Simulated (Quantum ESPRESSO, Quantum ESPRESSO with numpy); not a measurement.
# ZnH2 (invented, CdI2 type): deformation potentials from strained cells, part 3 of 3

Wanted: volume and shear deformation potentials of ZnH2 (invented, CdI2 type), with elastic constants from the same runs. The cell was relaxed beforehand at this level; its volume lies 35.0 % under that of the starting entry.

Quantum ESPRESSO 7.5; DFT PBEsol, scalar-relativistic, plane waves, GBRV ultrasoft pseudopotentials.

So far. Step 2 (Ground state): At this level the gap is 1.72 eV on the k-mesh of the self-consistent run, which can miss the band edges. Step 3 (Effective masses): The refined gap is 1.686 eV, 39 meV under the value on the ground-state mesh, which misses an extremum.

### 15. Strained cell: along z, -1 %

Contents of bands.in:

```
 &control
  verbosity = 'high'
    calculation='bands',
    prefix='x',
    outdir='./tmp',
    pseudo_dir='./pseudo',
 /
 &system
  nbnd = 17
    ibrav=0,
    nat=3,
    ntyp=2,
    ecutwfc=45.0,
    ecutrho=270.0,
    occupations='fixed',
 /
 &electrons
  diago_full_acc = .true.
  diago_thr_init = 1.0d-9
    conv_thr=1.0d-10,
    mixing_beta=0.7,
    electron_maxstep=100,
 /
 ATOMIC_SPECIES
 Zn     65.3800  Zn.upf
 H       1.0080  H.upf
CELL_PARAMETERS angstrom
     2.738822204    0.000000000    0.000000000
    -1.369411102    2.371889605    0.000000000
     0.000000000    0.000000000    4.219580410
ATOMIC_POSITIONS crystal
 Zn     0.000000000   0.000000000   0.000000000
 H      0.333333333   0.666666667   0.233285401
 H      0.666666667   0.333333333   0.766714599
K_POINTS crystal
 7
   0.333333333  0.333333333  0.000000000 1
  -0.440545954  0.440545954  0.418046812 1
   0.000000000 -0.440545954  0.418046812 1
  -0.440545954  0.000000000 -0.418046812 1
  -0.469560275  0.234780138  0.000000000 1
  -0.234780138 -0.234780138  0.000000000 1
  -0.234780138  0.469560275  0.000000000 1
```

On the command line:

```
$ OMP_NUM_THREADS=1 mpirun -n 4 pw.x -nk 4 -in bands.in > bands.out
```

The log of the run:

```text
[banner, memory and clock lines left out]
Program PWSCF v.7.5

     Atomic positions and unit cell read from directory:
     ./tmp/x.save/

     Message from routine setup:
     using ibrav=0 with symmetry is DISCOURAGED, use correct ibrav instead

     G-vector sticks info

     bravais-lattice index     =            0
     lattice parameter (alat)  =       5.1756  a.u.
     unit-cell volume          =     184.9797 (a.u.)^3
     number of atoms/cell      =            3
     number of atomic types    =            2
     number of electrons       =        22.00
[...]
k =-0.4405 0.2543 0.2713 (   934 PWs)   bands (ev):

  -119.2384 -73.5751 -73.5672 -73.5604  -1.9225  -1.0547  -0.3898  -0.2975
[...]
22.0881

          k = 0.0000-0.5087 0.2713 (   934 PWs)   bands (ev):

[...]
22.0881

          k =-0.4405-0.2543-0.2713 (   934 PWs)   bands (ev):

[...]
22.0881

     [... levels at further points cut ...]
          k =-0.2348 0.4067 0.0000 (   943 PWs)   bands (ev):

  -119.2385 -73.5716 -73.5674 -73.5635  -1.4494  -1.2568  -0.7950  -0.4995
    -0.3316   1.0429   5.9760   9.9198  11.5493  13.4473  16.6548  17.7453
    21.3672

     XML data file, pseudopotentials, collected wavefunctions
```

Run time: 1 s. Hardware: 4 MPI ranks of Arm Neoverse V1, shared host; peak memory 0.15 GiB; 3.8 s of CPU time.

From the highest filled level of the list; bands 1 to 11 are filled. Levels at the listed points:

| k1 | k2 | k3 | band 9 (eV) | band 10 (eV) | band 11 (eV) | band 12 (eV) | band 13 (eV) | band 14 (eV) |
| --- | --- | --- | --- | --- | --- | --- | --- | --- |
| 0.3333 | 0.3333 | 0 | -6.315 | -1.723 | -1.723 | 1.639 | 7.581 | 7.581 |
| -0.4405 | 0.4405 | 0.418 | -6.015 | -4.771 | -0.9236 | 2.214 | 4.14 | 11.34 |
| 0 | -0.4405 | 0.418 | -6.015 | -4.771 | -0.9236 | 2.214 | 4.14 | 11.34 |
| -0.4405 | 0 | -0.418 | -6.015 | -4.771 | -0.9236 | 2.214 | 4.14 | 11.34 |
| -0.4696 | 0.2348 | 0 | -6.308 | -4.933 | 0 | 3.944 | 5.573 | 7.471 |
| -0.2348 | -0.2348 | 0 | -6.308 | -4.933 | 0 | 3.944 | 5.573 | 7.471 |
| -0.2348 | 0.4696 | 0 | -6.308 | -4.933 | 0 | 3.944 | 5.573 | 7.471 |

### 16. Deformation potentials

Levels of different cells share no zero. Differences between bands need none; single edges are taken against the potential at the nuclei and a deep semicore band.

This step: DFT PBEsol, scalar-relativistic, plane waves, GBRV ultrasoft pseudopotentials (Quantum ESPRESSO with numpy post-processing).

This step gave:

- modulus for uniform scaling (Voigt): 42.7 GPa
- conduction volume potential: -4.552 eV, from the deepest semicore band
- valence volume potential: -2.498 eV, from the deepest semicore band
- longitudinal constants: 120.7, 120.7, 17.6 GPa, along x, y and z of the run's Cartesian frame, ions relaxed
- effective acoustic potentials: 6.06, 2.99 eV, electrons and holes, as the scattering model takes them: the volume part, with a shear part where a uniaxial potential or b and d were obtained; below cubic symmetry the r.m.s. over the strain directions that were run, each counted once
- bulk modulus: 14.8 GPa
- volume deformation potential of the gap: -2.054 eV, dE_gap/dlnV
- pressure coefficient of the gap: -198.4 meV/GPa

Central differences at +-0.01; hydro per unit volume strain; mean over a degenerate set; potential at the nuclei: smooth potential under a Gaussian of 0.2 Å, mean over atoms; neither reference gives absolute potentials. Deformation, by row:

| strain | band | point | kx (Å⁻¹) | ky (Å⁻¹) | kz (Å⁻¹) | dE/d(strain), from the electrostatic potential at the nuclei (eV) | the same from the deepest semicore band (eV) | lowest branch less the mean (eV) | highest branch less the mean (eV) |
| --- | --- | --- | --- | --- | --- | --- | --- | --- | --- |
| hydro | conduction | K | 0.765 | -1.325 | 0 | -4.47 | -4.552 | - | - |
| hydro | conduction | (0,0.44,-0.42) | -1.011 | 0.584 | 0.616 | -0.816 | -0.899 | - | - |
| hydro | valence | Γ-K 0.70 | -1.077 | 0 | 0 | -2.416 | -2.498 | - | - |
| xx | conduction | K | 0.765 | -1.325 | 0 | -7.991 | -8.149 | - | - |
| xx | conduction | (0,0.44,-0.42) | -1.011 | 0.584 | 0.616 | -5.384 | -5.541 | - | - |
| xx | conduction | (0,0.44,-0.42) | 0 | -1.167 | 0.616 | 3.544 | 3.387 | - | - |
| xx | valence | Γ-K 0.70 | -1.077 | 0 | 0 | -6.221 | -6.378 | - | - |
| xx | valence | Γ-K 0.70 | -0.539 | -0.933 | 0 | -0.853 | -1.01 | - | - |
| zz | conduction | K | 0.765 | -1.325 | 0 | 2.574 | 2.637 | - | - |
| zz | conduction | (0,0.44,-0.42) | -1.011 | 0.584 | 0.616 | 2.387 | 2.449 | - | - |
| zz | valence | Γ-K 0.70 | -1.077 | 0 | 0 | -1.956 | -1.893 | - | - |

One per cent more volume, by uniform scaling, moves the gap of 1.69 eV by -21 meV.

### 17. Outcome

```
modulus for uniform scaling (Voigt)     : 42.7 GPa
conduction volume potential             : -4.552 eV, from the deepest semicore band
valence volume potential                : -2.498 eV, from the deepest semicore band
longitudinal constants                  : 120.7, 120.7, 17.6 GPa, along x, y and z of the run's Cartesian frame, ions relaxed
effective acoustic potentials           : 6.06, 2.99 eV, electrons and holes, as the scattering model takes them: the volume part, with a shear part where a uniaxial potential or b and d were obtained; below cubic symmetry the r.m.s. over the strain directions that were run, each counted once
bulk modulus                            : 14.8 GPa
volume deformation potential of the gap : -2.054 eV, dE_gap/dlnV
pressure coefficient of the gap         : -198.4 meV/GPa
```

In words: The gap changes by -2.05 eV per unit of uniform volume strain, and by -198 meV per GPa of hydrostatic pressure. Uniform shrinking of the cell opens the gap. Pressure strains the axes unevenly, the soft one most, so the pressure coefficient follows from the strain along each axis and is not the volume potential over the bulk modulus. Differences between bands need no reference. Shifts of a single edge depend on the reference, and neither one used here is absolute. The structure was built on a prototype and is not known to exist; its stability against other structures was not tested. Below cubic symmetry pressure strains the axes unequally, so the pressure coefficient is built from the potentials along the axes and differs from −a/B.

[Launcher and loader lines and one remark on files are left out of these logs.]

[Logs are printed without paths, hosts, clocks, repeated set-up lines and the standing remarks that a program may print on its own settings, such as how far it seeks lower states.]

[Hosts, paths, dates, database ids (printed as entryN), source tags and the programs' standing remarks are cut or masked in the printed files.]
